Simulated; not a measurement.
Two G0W0 runs on ZnCdTeSe (zincblende [001] superlattice) (Pmm2).

The structure was built from a prototype and need not be the compound's stable phase.

Symmetry: Pmm2, No. 25, orthorhombic system. Conventional cell: a = 4.207 Å, b = 4.255 Å, c = 6.018 Å, α = 90.00°, β = 90.00°, γ = 90.00°. Cd has 2 Se at 2.61 Å and 2 Te at 2.74 Å nearest. Nearest to Se lie 2 Zn at 2.46 Å and 2 Cd at 2.61 Å. Zn has 2 Se at 2.46 Å and 2 Te at 2.58 Å nearest. Nearest to Te lie 2 Zn at 2.58 Å and 2 Cd at 2.74 Å. It derives from CdSe. Farther neighbours and most contacts between anions are not listed.

```
Cd Se Zn Te
1.0
     4.25538    0.00000    0.00000
     0.00000    4.20684    0.00000
     0.00000    0.00000    6.01779
Cd Se Zn Te
1 1 1 1
Direct
  0.00000 0.00000 0.14390
  0.50000 0.00000 0.39477
  0.50000 0.50000 0.60813
  0.00000 0.50000 0.85155
```

The structure was relaxed with LDA. The runs that relaxed it are not among those shown. Spin-orbit coupling is left out unless a run names it. PAW set soft_2, made with PBE.

The first (start LDA, 4×4×4 mesh, 321 empty bands, screening to 120 eV; 1 × NVIDIA H100 80GB HBM3 (shared by 6 runs) with 3 threads of AMD EPYC 7R13 (Zen 3), shared host) gave, on its mesh: starting gap 0.47 eV, G0W0 gap 1.26 eV, RPA ε∞ (mean) 27.29, 42 s.

**Question.** The second changes empty bands from 321 to 81 and screening cutoff (eV) from 120.0 to 48. What does it give?

It gave: starting gap 0.47 eV, G0W0 gap 1.50 eV, RPA ε∞ (mean) 27.36, 23 s. The G0W0 gap moves by +0.24 eV, +0.00 eV from the start and +0.24 eV from the correction. Σc changes by +0.42 eV at the valence top and +0.67 eV at the conduction bottom, and Σx − Vxc between them by +0.00 eV.

Limits: not at the basis limit; mesh may overstate the screening; no spin-orbit coupling; coarse k mesh.

[Paths, hosts, dates, memory and timing lines, banners, echoed tables and standing remarks are left out of the program output.]

[Logs are printed without paths, hosts, clocks, repeated set-up lines and the standing remarks that a program may print on its own settings, such as how far it seeks lower states.]

[Runs of the session that timed out or met a known fault of the program may be left out.]

[Cells called generated may have been cut or substituted from an entry of the Crystallography Open Database or the Materials Project.]

[Hosts, paths, dates, database ids (printed as entryN), source tags and the programs' standing remarks are cut or masked in the printed files.]
